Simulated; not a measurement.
**Photoemission of C(111) with SH on 25 % of the top atoms and H on the rest**

Aim: core-level components, unfolded bands and work function of C(111) with SH on 25 % of the top atoms and H on the rest.

Method: DFT, PBE, plane-wave PAW, scalar-relativistic; PAW set soft_1.

## (1) Starting point

The cell holds 33 atoms: 8 H, 1 S and 24 C. Cell: a = 5.044 Å, b = 5.044 Å, c = 21.804 Å, α = 90.0°, β = 90.0°, γ = 60.0°. It derives from C. How the cell was made: terminated face; group: SH; share of top atoms: 0.25; rest: H; oxygen in back bonds: 0; lower face: H. Regions: ad, 5 atoms (1 S and 4 H); L1, 4 atoms (4 C); L2, 4 atoms (4 C); L3, 4 atoms (4 C); mid, 4 atoms (4 C); rest, 12 atoms (8 C and 4 H). Vacuum lies along c.

## (2) Relaxing the atoms

Levels and vacuum steps follow bond lengths, so the atoms are relaxed first. 12 atoms are held to stand for the bulk. A dipole correction cancels the field between unlike faces.

The input, input.yaml:

```yaml
crystal:
  lattice:
    - [5.044499777, 0.0, 0.0]
    - [2.5222498885, 4.3686649563, 0.0]
    - [0.0, 0.0, 21.8036689229]
  atoms:
    - { symbol: H, position: [0.257706424, 0.0, 0.678953115] }
    - { symbol: S, position: [0.0, 0.0, 0.665193962] }
    - { symbol: H, position: [0.5, 0.0, 0.63125472] }
    - { symbol: H, position: [0.0, 0.5, 0.63125472] }
    - { symbol: H, position: [0.5, 0.5, 0.63125472] }
    - { symbol: C, position: [0.0, 0.0, 0.584473602] }
    - { symbol: C, position: [0.5, 0.0, 0.584473602] }
    - { symbol: C, position: [0.0, 0.5, 0.584473602] }
    - { symbol: C, position: [0.5, 0.5, 0.584473602] }
    - { symbol: C, position: [0.833333333, 0.333333333, 0.560860508] }
    - { symbol: C, position: [0.333333333, 0.333333333, 0.560860508] }
    - { symbol: C, position: [0.833333333, 0.833333333, 0.560860508] }
    - { symbol: C, position: [0.333333333, 0.833333333, 0.560860508] }
    - { symbol: C, position: [0.833333333, 0.333333333, 0.490021223] }
    - { symbol: C, position: [0.333333333, 0.333333333, 0.490021223] }
    - { symbol: C, position: [0.833333333, 0.833333333, 0.490021223] }
    - { symbol: C, position: [0.333333333, 0.833333333, 0.490021223] }
    - { symbol: C, position: [0.166666667, 0.166666667, 0.466408128] }
    - { symbol: C, position: [0.666666667, 0.166666667, 0.466408128] }
    - { symbol: C, position: [0.166666667, 0.666666667, 0.466408128] }
    - { symbol: C, position: [0.666666667, 0.666666667, 0.466408128] }
    - { symbol: C, position: [0.166666667, 0.166666667, 0.395568844] }
    - { symbol: C, position: [0.666666667, 0.166666667, 0.395568844] }
    - { symbol: C, position: [0.166666667, 0.666666667, 0.395568844] }
    - { symbol: C, position: [0.666666667, 0.666666667, 0.395568844] }
    - { symbol: C, position: [0.0, 0.0, 0.371955749] }
    - { symbol: C, position: [0.5, 0.0, 0.371955749] }
    - { symbol: C, position: [0.0, 0.5, 0.371955749] }
    - { symbol: C, position: [0.5, 0.5, 0.371955749] }
    - { symbol: H, position: [0.0, 0.0, 0.321046885] }
    - { symbol: H, position: [0.5, 0.0, 0.321046885] }
    - { symbol: H, position: [0.0, 0.5, 0.321046885] }
    - { symbol: H, position: [0.5, 0.5, 0.321046885] }
kpoints:
  mp_grid: { grid: [6, 6, 1] }
scf:
  occupations: { method: fermi_dirac, width: 0.02 }
  n_extra_bands: 23
hamiltonian:
  xc: pbe
  pseudopotentials: { kind: paw, paw: { folder: soft_1 } }
output:
  forces: true
  write_potential: true
  volumetric_format: []
efield:
  axis: 3
  dipole_correction: true
relax:
  f_tol: 0.03
  max_steps: 70
  constraints: [{ sites: [21, 22, 23, 24, 25, 26, 27, 28, 29, 30, 31, 32] }]
```

Launch:

```console
$ dft run input.yaml --threads 4 --pin off --max-ram 11264MiB --backend cpu --events-out ev --progress --plain --runs-dir out
```

Numbers of over 12 decimals in the logs are rounded to 6 here.

The program printed:

```text
scf.n_extra_bands = 23 over 55 filled bands (N_el = 110.0): the run solves 78 bands
Engine: dft, x86_64-unknown-linux-gnu
Pseudopotentials: kind: paw
Pseudopotential: H, paw, valence charge 1, recommended cutoff 420 eV (normal), soft_1/H.paw
Pseudopotential: S, paw, valence charge 6, recommended cutoff 420 eV (normal), soft_1/S.paw
Pseudopotential: C, paw, valence charge 4, recommended cutoff 420 eV (normal), soft_1/C.paw
Functional definition: PBE
  parameter kappa = 0.804
  parameter beta = 0.066725
  exchange = pbe_x(kappa = kappa, mu = beta*pi^2/3)
  correlation = pbe_c(beta = beta)
Crystal: 33 atoms, lattice volume = 480.503 Å³
Basis set: ecut = 420 eV, 9499 PW (Γ), exchange–correlation on 72×72×300 points (8 copies of the dense FFT grid, shifted against one another)
Bands: 78, of which v1, the nominal top of the filled ones, is band 55 counted from 1 (54 counted from 0)
Symmetry: 1 space group operations
Space group: P1 (ITA 1), of the structure as read, at distance tolerance 7.8e-5 Å
k-points: 20 of 36 (time reversal used)
Non-local potential: H, projectors of the file, l = 0: 2, l = 1: 1
Non-local potential: S, projectors of the file, l = 0: 2, l = 1: 2, l = 2: 1
Non-local potential: C, projectors of the file, l = 0: 2, l = 1: 2, l = 2: 1
PAW form: soft (Blöchl's): semilocal exchange-correlation on the pseudo side does not see the compensation charge
PAW one-centre angular grid: H, 110 points (default); XC on 64 Gauss nodes
PAW one-centre angular grid: S, 110 points (default); XC on 64 Gauss nodes
PAW one-centre angular grid: C, 110 points (default); XC on 64 Gauss nodes
Initial density: superposition of atomic densities (neutral atoms: chi_scale 0, normalization atom)
Initial wavefunctions: pseudopotential atomic-orbital guess
Functional: x = pbe(κ = 0.804, μ = 0.219515), c = pbe(β = 0.066725)
SCF iter   1: F=—  HF=-7061.355475 eV  |F-HF|=—  |Δ(HF+E_count)|=         —  Δρ=8.80e-2  dr2=3.42e1  ethr=3.10e-3  p=0.000 e·Å  D=1.33e-8 V/Å  ΔV_dip=-0.00 eV  dr2_dipole=2.56e-4  V_vac-E_F(+/−)=6.17/6.17 eV  ⟨swp⟩=9.9  Hψ=10280  notcnv=0  defer=122
efield: sawtooth ramp at fractional position 0.9500 (placed from the atoms, in the widest stretch of the axis that holds none; the zero of the levels goes with the place), width 0.1000; the density the first Hamiltonian is built on has a dipole p = 0.000 e·Å; the dipole correction subtracts the counter field D = 1.33e-8 V/Å, which shifts the + side's vacuum level by -0.00 eV against the − side's; the planar-averaged density in the ramp window peaks in size at 2.4e-6 e/Å³
preconditioner: auto → Resta (q_TF=auto, 2.134 Å⁻¹)  ε∞=2.2  [insulator: Δε(μ)=4.223 eV  Ē_g=16.237 eV  σ=0.020 eV  W_gap=1.00  n_scr=80 (ndim 8)  ℏωp=17.8 eV  f_vac=0.540  D(μ)=0.00/eV (n_scr^D=0)  ε∞_Penn≈2.2  vacuum switching on, ρ_ref=1.9e-2 e/Å³]
SCF iter   2: F=—  HF=-7051.387532 eV  |F-HF|=—  |Δ(HF+E_count)|=    9.97e0  Δρ=4.16e-2  dr2=5.98e0  ethr=3.10e-3  p=-0.016 e·Å  D=-5.86e-3 V/Å  ΔV_dip=0.13 eV  dr2_dipole=9.41e-3  V_vac-E_F(+/−)=3.77/3.64 eV  ⟨swp⟩=6.5  Hψ=3431  notcnv=0  defer=352
SCF iter   3: F=—  HF=-7049.677884 eV  |F-HF|=—  |Δ(HF+E_count)|=    1.71e0  Δρ=7.73e-3  dr2=3.24e-1  ethr=3.10e-3  p=-0.160 e·Å  D=-6.04e-2 V/Å  ΔV_dip=1.32 eV  dr2_dipole=1.21e-2  V_vac-E_F(+/−)=3.68/2.37 eV  ⟨swp⟩=7.5  Hψ=3921  notcnv=0  defer=355
SCF iter   4: F=—  HF=-7049.649106 eV  |F-HF|=—  |Δ(HF+E_count)|=   2.88e-2  Δρ=2.35e-3  dr2=2.57e-2  ethr=2.95e-4  p=-0.089 e·Å  D=-3.35e-2 V/Å  ΔV_dip=0.73 eV  dr2_dipole=3.11e-3  V_vac-E_F(+/−)=2.93/2.20 eV  ⟨swp⟩=9.2  Hψ=3689  notcnv=0  defer=361
SCF iter   5: F=—  HF=-7049.653340 eV  |F-HF|=—  |Δ(HF+E_count)|=   4.23e-3  Δρ=8.54e-4  dr2=3.23e-3  ethr=2.33e-5  p=-0.125 e·Å  D=-4.70e-2 V/Å  ΔV_dip=1.02 eV  dr2_dipole=6.49e-4  V_vac-E_F(+/−)=3.22/2.20 eV  ⟨swp⟩=7.5  Hψ=3065  notcnv=0  defer=361
SCF iter   6: F=—  HF=-7049.654115 eV  |F-HF|=—  |Δ(HF+E_count)|=   7.75e-4  Δρ=2.74e-4  dr2=3.52e-4  ethr=2.94e-6  p=-0.111 e·Å  D=-4.17e-2 V/Å  ΔV_dip=0.91 eV  dr2_dipole=6.19e-5  V_vac-E_F(+/−)=3.15/2.24 eV  ⟨swp⟩=4.8  Hψ=2913  notcnv=0  defer=351
SCF iter   7: F=—  HF=-7049.654320 eV  |F-HF|=—  |Δ(HF+E_count)|=   2.05e-4  Δρ=8.83e-5  dr2=3.15e-5  ethr=3.20e-7  p=-0.115 e·Å  D=-4.32e-2 V/Å  ΔV_dip=0.94 eV  dr2_dipole=3.81e-6  V_vac-E_F(+/−)=3.17/2.23 eV  ⟨swp⟩=3.0  Hψ=2609  notcnv=0  defer=349
SCF iter   8: F=-7049.654346 eV  HF=-7049.654345 eV  |F-HF|=8.42e-7  |Δ(HF+E_count)|=   2.45e-5  Δρ=2.85e-5  dr2=3.11e-6  ethr=2.05e-8  p=-0.114 e·Å  D=-4.29e-2 V/Å  ΔV_dip=0.93 eV  dr2_dipole=9.18e-8  V_vac-E_F(+/−)=3.16/2.23 eV  ⟨swp⟩=13.0  Hψ=15715  notcnv=0
SCF 1 converged in 8 iterations: F = -7049.654346 eV  dr2 = 3.11e-6
  greatest PAW one-centre occupation: 0.856 electrons in one spin orbital (limit 2), on the S atom at site 1 (counted from 0), in its partial waves of l = 0
relax step   1: F+E_penalty+E_count = -7049.65434583 eV  Δ(F+E_penalty+E_count) = +0.000e0 eV  max|allowed force component| = 4.080e0 eV/Å  Δτ_max = 0.0000 Å  (8 SCF iters, dr2 threshold 2.25e-5 eV, accepted)
Initial density: handed on by an earlier stage of this run
Initial wavefunctions: those handed on with the density
iter 1 solved again at ethr=1.70e-4 eV; its pass at ethr=3.10e-3 eV (dr2=1.87e-1 eV) is discarded
SCF iter   1: F=—  HF=-7050.189963 eV  |F-HF|=—  |Δ(HF+E_count)|=         —  Δρ=8.66e-3  dr2=1.81e-1  ethr=1.70e-4  p=-0.114 e·Å  D=-4.29e-2 V/Å  ΔV_dip=0.93 eV  dr2_dipole=3.20e-4  V_vac-E_F(+/−)=3.17/2.23 eV  ⟨swp⟩=4.7  Hψ=7399  notcnv=0  defer=358
efield: sawtooth ramp at fractional position 0.9500 (handed on by an earlier solve), width 0.1000; the density the first Hamiltonian is built on has a dipole p = -0.114 e·Å; the dipole correction subtracts the counter field D = -4.29e-2 V/Å, which shifts the + side's vacuum level by +0.93 eV against the − side's; the planar-averaged density in the ramp window peaks in size at 3.0e-6 e/Å³
preconditioner: auto → Resta (q_TF=auto, 2.134 Å⁻¹)  ε∞=2.4  [insulator: Δε(μ)=2.858 eV  Ē_g=15.100 eV  σ=0.020 eV  W_gap=1.00  n_scr=80 (ndim 8)  ℏωp=17.8 eV  f_vac=0.560  D(μ)=0.00/eV (n_scr^D=0)  ε∞_Penn≈2.4  vacuum switching on, ρ_ref=1.7e-2 e/Å³]
SCF iter   2: F=—  HF=-7050.161780 eV  |F-HF|=—  |Δ(HF+E_count)|=   2.82e-2  Δρ=4.27e-3  dr2=3.71e-2  ethr=1.65e-4  p=-0.104 e·Å  D=-3.93e-2 V/Å  ΔV_dip=0.86 eV  dr2_dipole=1.55e-4  V_vac-E_F(+/−)=3.10/2.25 eV  ⟨swp⟩=4.0  Hψ=2050  notcnv=0  defer=353
[...]
preconditioner: auto → Resta (q_TF=auto, 2.134 Å⁻¹)  ε∞=2.4  [insulator: Δε(μ)=2.871 eV  Ē_g=14.803 eV  σ=0.020 eV  W_gap=1.00  n_scr=80 (ndim 8)  ℏωp=17.8 eV  f_vac=0.556  D(μ)=0.00/eV (n_scr^D=0)  ε∞_Penn≈2.4  vacuum switching on, ρ_ref=1.6e-2 e/Å³]
SCF iter   2: F=-7050.272346 eV  HF=-7050.272346 eV  |F-HF|=1.03e-9  |Δ(HF+E_count)|=   1.80e-5  Δρ=3.02e-6  dr2=3.11e-8  ethr=9.09e-11  p=-0.133 e·Å  D=-5.02e-2 V/Å  ΔV_dip=1.09 eV  dr2_dipole=2.90e-9  V_vac-E_F(+/−)=3.35/2.25 eV  ⟨swp⟩=8.8  Hψ=11724  notcnv=0
SCF 16 converged in 2 iterations: F = -7050.272346 eV  dr2 = 3.11e-8
relax step  16: F+E_penalty+E_count = -7050.27234570 eV  Δ(F+E_penalty+E_count) = -8.673e-8 eV  max|allowed force component| = 1.861e-2 eV/Å  Δτ_max = 0.0000 Å  (2 SCF iters, accepted)
NSCF: frozen V_eff on 20 k-points
the search or the solves at the SCF's close may have found levels that the self-consistency loop had missed (the run counts none). By its estimate they hold under 1e-12 electrons; where the run keeps them, the occupations were computed again with them
the band table was solved once a step of the walk had ended and its energy, with any forces and stress, was formed, with the checks that follow a solve (12308 applications of the Hamiltonian). They found nothing against the state; the energy, forces and stress were not computed again (output.eigenvalues in the input reference)
WARN: The output density's exchange-correlation potential varies sharply where the density is thin. Do not read a vacuum level from v_tot or v_xc, or from such a field of the output density. On a cell that repeats whose density bears no net charge and no dipole along the vacuum's axis use v_es (v_loc + v_h of the components); under efield.dipole_correction with no amplitude use v_es + v_field, which holds any externa [...]
SCF converged after 2 iterations
Free energy (F): -7050.272346 eV
Harris-Foulkes:  -7050.272346 eV  (|F-HF|=1.03e-9)
Internal energy: -7050.272346 eV  (E = F + TS)
E sigma→0 (E₀):  -7050.272346 eV
Fermi energy:    2.758868 eV
Dipole field:    D = -0.050222 V/Å  (p = -0.133360 e·Å, saw-weighted, corrected)
Work function:   Φ+ = 3.3491 eV   Φ− = 2.2541 eV
Levels:          The Fermi level and band energies are counted from a zero that moves with the ramp; work functions are not
--- Per-component energies (eV) ---
  E_band       = -755.263152
  E_kinetic    = 2367.269274
  E_local      = -81571.705849  (includes V_loc(G=0)·N_el)
  E_nonlocal   = 590.500833
  E_hartree    = 39823.436117
  E_xc         = -1303.644033
  E_vxc        = -1586.266445  (∫ρ·V_xc dr)
  E_paw        = -3012.729562  (= ΣΔE_a)
  E_vpaw       = -200.645031  (= ΣTr[D̂ρ^β])
  E_aug_tail   = -0.007836  (compensation charges beyond the density's cutoff)
  E_efield     = 0.003349  (sawtooth field / dipole correction)
  E_vefield    = -1.293564  (∫n·V_field dr)
  E_ewald      = 36056.605362
  E_smearing   = -0.000000  (= −TS)
  E_closure    = -0.000000  (closes the sum)
  Σ components = -7050.272346   (vs F -7050.272346, Δ=0.00e0)
--- Forces (eV/Å), atoms counted from 1 ---
  atom   1  H     -0.00042727     0.00006957     0.00272703
  atom   2  S     -0.00069984    -0.00150887    -0.00298652
  atom   3  H     -0.00129614     0.00072624    -0.00100972
  atom   4  H      0.00032239    -0.00023755     0.00057339
  atom   5  H     -0.00049697    -0.00016116     0.00100584
  atom   6  C     -0.00572692     0.00611925    -0.00592348
  atom   7  C      0.00800773    -0.01138638    -0.00253149
  atom   8  C     -0.01092486     0.00242790     0.00471812
  atom   9  C      0.00448974     0.00209197     0.00975152
  atom  10  C      0.00401621    -0.00632497    -0.00962426
  atom  11  C     -0.00283861     0.00595161    -0.00472934
  atom  12  C      0.01861329    -0.00089687     0.01391112
  atom  13  C     -0.01244801     0.00577884    -0.00463805
  atom  14  C      0.00130921     0.00473904    -0.01019427
  atom  15  C     -0.00048158    -0.00808857    -0.00345582
  atom  16  C     -0.00837120     0.00277716     0.00677457
  atom  17  C      0.01044422     0.00226887    -0.00153440
  atom  18  C     -0.00080067    -0.00038917     0.00338441
  atom  19  C      0.00048932     0.00069251     0.00063919
  atom  20  C      0.00138082     0.00165229     0.00503481
  atom  21  C      0.00164883     0.00271645    -0.00293394
  atom  22  C     -0.01879213    -0.03875489    -0.91503927
  atom  23  C      0.02101378    -0.01197530    -0.94606741
  atom  24  C      0.02352086     0.03092003    -0.91907221
  atom  25  C     -0.03150857     0.01185849    -0.78021312
  atom  26  C     -0.00051526     0.00047327     0.74483265
  atom  27  C      0.00021264     0.00344035     0.78302322
  atom  28  C      0.00321839    -0.00210597     0.80919126
  atom  29  C     -0.00266776    -0.00206088     0.78045037
  atom  30  H      0.00024466    -0.00045030     0.10861140
  atom  31  H     -0.00005137    -0.00361911     0.11097506
  atom  32  H     -0.00348354     0.00182844     0.11372089
  atom  33  H      0.00266076     0.00150368     0.11076538
  max |Σ_I F_I| component: 1.37e-4 eV/Å
--- Band table (eV; the first three rows and the last of 20) ---
  k-point 0: bands = [... 51 lower, 0.2557, 0.3119, 1.3094, 1.3186, 4.1893, 4.7375, 5.2873, 5.7408, ... 19 higher]
  k-point 1: bands = [... 51 lower, -0.0600, 0.1283, 0.6176, 1.0529, 4.3613, 4.9140, 5.2981, 5.9222, ... 19 higher]
  k-point 2: bands = [... 51 lower, -0.7958, -0.3566, 0.2825, 0.4146, 4.8556, 5.2048, 5.3759, 6.4087, ... 19 higher]
  k-point 19: bands = [... 51 lower, -0.6449, -0.4041, -0.3462, 0.3244, 5.1917, 5.5446, 5.6231, 5.6445, ... 19 higher]
--- Relaxed structure (16 steps of the walk, 15 accepted, 0 SCFs on fresh bases) ---
  F+E_penalty+E_count = -7050.27234570 eV   max|allowed force component| = 1.861e-2 eV/Å
  atoms:
    - { symbol: H, position: [0.274580, -0.137991, 0.684944] }
    - { symbol: S, position: [-0.027629, 0.013836, 0.672174] }
    - { symbol: H, position: [0.504222, 0.00199558, 0.633893] }
    - { symbol: H, position: [-5.112875391344307e-6, 0.500068, 0.633840] }
    - { symbol: H, position: [0.504143, 0.493676, 0.633885] }
    - { symbol: C, position: [-0.000453113, 0.000109411, 0.585238] }
    - { symbol: C, position: [0.500610, 0.000389131, 0.583351] }
    - { symbol: C, position: [0.000431569, 0.499758, 0.583349] }
    - { symbol: C, position: [0.500698, 0.498809, 0.583342] }
    - { symbol: C, position: [0.833781, 0.333449, 0.561370] }
    - { symbol: C, position: [0.333345, 0.333258, 0.560703] }
    - { symbol: C, position: [0.833667, 0.832656, 0.561328] }
    - { symbol: C, position: [0.333803, 0.833016, 0.562094] }
    - { symbol: C, position: [0.833982, 0.331981, 0.490093] }
    - { symbol: C, position: [0.333487, 0.333221, 0.489860] }
    - { symbol: C, position: [0.833976, 0.833883, 0.490060] }
    - { symbol: C, position: [0.331849, 0.833983, 0.490303] }
    - { symbol: C, position: [0.166653, 0.166556, 0.466429] }
    - { symbol: C, position: [0.666786, 0.166554, 0.466344] }
    - { symbol: C, position: [0.166645, 0.666679, 0.466420] }
    - { symbol: C, position: [0.666585, 0.666619, 0.466808] }
    - { symbol: C, position: [0.166667, 0.166667, 0.395568844] }
    - { symbol: C, position: [0.666666667, 0.166667, 0.395568844] }
    - { symbol: C, position: [0.166667, 0.666666667, 0.395568844] }
    - { symbol: C, position: [0.666667, 0.666666667, 0.395568844] }
    - { symbol: C, position: [0.0, 0.0, 0.371956] }
    - { symbol: C, position: [0.5, 0.0, 0.371956] }
    - { symbol: C, position: [2.7755575615628914e-17, 0.500000, 0.371956] }
    - { symbol: C, position: [0.5, 0.500000, 0.371956] }
    - { symbol: H, position: [0.0, 0.0, 0.321046885] }
    - { symbol: H, position: [0.5, 0.0, 0.321046885] }
    - { symbol: H, position: [2.7755575615628914e-17, 0.500000, 0.321046885] }
    - { symbol: H, position: [0.5, 0.500000, 0.321046885] }
```

Wall time 8.5 min (4 threads of Intel Xeon at 2.50GHz (Skylake/Cascade Lake), shared host); peak memory 1.4 GiB.

Step by step:

| step | energy less that of the first step (eV) | largest force component (eV/Å) |
| --- | --- | --- |
| 1 | 0.0000 | 4.0799 |
| 2 | -0.5056 | 1.2392 |
| 3 | -0.5925 | 0.6972 |
| 4 | -0.5963 | 0.2905 |
| 5 | -0.6089 | 0.1359 |
| 6 | -0.6104 | 0.1187 |
| 7 | -0.6110 | 0.1327 |
| 8 | -0.6124 | 0.1726 |
| 9 | -0.6148 | 0.1252 |
| 10 | -0.6078 | 0.5909 |
| 11 | -0.6162 | 0.0601 |
| 12 | -0.6170 | 0.0461 |
| 13 | -0.6176 | 0.0276 |
| 14 | -0.6178 | 0.0833 |
| 15 | -0.6180 | 0.0187 |
| 16 | -0.6180 | 0.0186 |

Relaxation step 10 was tried and not accepted.

The atoms that moved most (Å):

| atom | dx | dy | dz | length |
| --- | --- | --- | --- | --- |
| H1 | -0.263 | -0.603 | 0.131 | 0.671 |
| S2 | -0.104 | 0.060 | 0.152 | 0.194 |
| H3 | 0.026 | 0.009 | 0.058 | 0.064 |
| H5 | 0.005 | -0.028 | 0.057 | 0.064 |
| H4 | 0.000 | 0.000 | 0.056 | 0.056 |
| C13 | 0.002 | -0.001 | 0.027 | 0.027 |
| C9 | 0.001 | -0.005 | -0.025 | 0.025 |
| C7 | 0.004 | 0.002 | -0.024 | 0.025 |

Final coordinates:

```cif
data_structure
_symmetry_space_group_name_H-M 'P 1'
_symmetry_Int_Tables_number 1
_cell_length_a 5.0445
_cell_length_b 5.0445
_cell_length_c 21.8037
_cell_angle_alpha 90.000
_cell_angle_beta 90.000
_cell_angle_gamma 60.000
_cell_volume 480.50
loop_
_atom_site_label
_atom_site_type_symbol
_atom_site_fract_x
_atom_site_fract_y
_atom_site_fract_z
_atom_site_occupancy
H1 H 0.27458 0.86201 0.68494 1
S2 S 0.97237 0.01384 0.67217 1
H3 H 0.50422 0.00200 0.63389 1
H4 H 0.99999 0.50007 0.63384 1
H5 H 0.50414 0.49368 0.63388 1
C6 C 0.99955 0.00011 0.58524 1
C7 C 0.50061 0.00039 0.58335 1
C8 C 0.00043 0.49976 0.58335 1
C9 C 0.50070 0.49881 0.58334 1
C10 C 0.83378 0.33345 0.56137 1
C11 C 0.33335 0.33326 0.56070 1
C12 C 0.83367 0.83266 0.56133 1
C13 C 0.33380 0.83302 0.56209 1
C14 C 0.83398 0.33198 0.49009 1
C15 C 0.33349 0.33322 0.48986 1
C16 C 0.83398 0.83388 0.49006 1
C17 C 0.33185 0.83398 0.49030 1
C18 C 0.16665 0.16656 0.46643 1
C19 C 0.66679 0.16655 0.46634 1
C20 C 0.16665 0.66668 0.46642 1
C21 C 0.66658 0.66662 0.46681 1
C22 C 0.16667 0.16667 0.39557 1
C23 C 0.66667 0.16667 0.39557 1
C24 C 0.16667 0.66667 0.39557 1
C25 C 0.66667 0.66667 0.39557 1
C26 C 0.00000 0.00000 0.37196 1
C27 C 0.50000 0.00000 0.37196 1
C28 C 0.00000 0.50000 0.37196 1
C29 C 0.50000 0.50000 0.37196 1
H30 H 0.00000 0.00000 0.32105 1
H31 H 0.50000 0.00000 0.32105 1
H32 H 0.00000 0.50000 0.32105 1
H33 H 0.50000 0.50000 0.32105 1
```

Numbers from this step:

- free energy: -7050.2723 eV
- Fermi energy: 2.759 eV
- symmetry operations: 1
- gap on the k-mesh: 2.871 eV
- ionisation potential, upper face: 4.789 eV
- upper vacuum level less the lowest empty level (Kohn–Sham affinity): 1.918 eV
- ionisation potential, lower face: 3.695 eV

The relaxation ends 19 meV an atom lower, with a largest force component of 0.019 eV/Å on the free atoms.

(Part 1 of 4 ends here.)

[Logs are printed without paths, hosts, clocks, repeated set-up lines and the standing remarks that a program may print on its own settings, such as how far it seeks lower states.]

[Hosts, paths, dates, database ids (printed as entryN), source tags and the programs' standing remarks are cut or masked in the printed files.]

[Maps of the electrostatic potential energy from the program leave out the sawtooth potential of an applied field or a dipole correction, so their vacuum need not be flat; work functions include it.]
